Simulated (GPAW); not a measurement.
# Sb chain with one Li atom in line: current against bias, fitted and tested on a withheld row

System: Sb chain with one Li atom in line, 8 Sb and 1 Li in the cell. Cell as run: a = 9.000, b = 9.000, c = 24.757 Å, angles 90.0, 90.0, 90.0°, 9 atoms. From the study “Ballistic transport through a Sb chain with one Li atom in line, cheap and dear”.

Method: GPAW LCAO, PAW setups; Landauer transmission from Green's functions with principal layers (ASE), zero bias; GPAW LCAO, PAW setups; Landauer transmission from Green's functions with principal layers (ASE), zero bias (GPAW 26.7.0). Settings shared by all rows: DZP basis, PBE, grid spacing 0.2 Å, smearing width 0.1 eV, energies (-3, 3, 0.075) eV, broadening 0.0001 eV, 1×1×3 SCF mesh, 20 k-points along the leads, period 5.5 Å, temperature 300 K. The geometry was built from estimated bond lengths and not relaxed, so the numbers describe this model structure. The run had no spin polarisation, so a magnetic state, which chains and small molecules with open shells often have, wasn't tested. Spin-orbit coupling is left out, which matters for the heavy atoms here. The currents use the zero-bias T(E) throughout, which holds only while the bias is small against the distance to the nearest feature.

Current through one cell, from the zero-bias transmission. not self-consistent under bias; the bias window is split evenly.

The table, with one value held back:

```
bias (V)  current (μA)
     0.1          0.87
     0.2          1.73
     0.5             ?
       1          8.28
     1.5         11.94
       2         15.38
```

Q: Fit the rows given and predict the current at bias = 0.5 V.

**Law.** With a transmission fixed at zero bias and a window split evenly, the current is odd in the bias: the first term is the conductance and the next ones follow the change of the transmission across the window. In symbols, I = c1 V + c3 V³ + c5 V⁵, with current in μA.

**Fit.** Least squares on 5 rows gives c1 = 8.6282, c3 = -0.37908 and c5 = 0.036147.

```
bias (V)  computed     fit  computed − fit
     0.1      0.87   0.862           0.008
     0.2      1.73   1.723           0.007
       1      8.28   8.285          -0.005
     1.5     11.94  11.937           0.003
       2     15.38  15.380           0.000
```

In this fit the linear term is a conductance of 0.111 G₀ (G₀ = 77.48 μS).

**Prediction.** At bias = 0.5 V the law predicts 4.268 μA. The computed value is 4.28 μA, 0.012 above the prediction (0.3 % of it). The row lies between fitted rows, so this is an interpolation. The miss is 2.2 times the rms residual of the fit, 0.005.

Measured cost: 22 s on 1 thread of Arm Neoverse V2, shared host (GPAW, transmission, PBE, LCAO, LiSb8, 9 atoms, k-mesh 1×1×3, basis dzp, transverse mesh 1×1).

[Logs are printed without paths, hosts, clocks, repeated set-up lines and the standing remarks that a program may print on its own settings, such as how far it seeks lower states.]

[Hosts, paths, dates, database ids (printed as entryN), source tags and the programs' standing remarks are cut or masked in the printed files.]
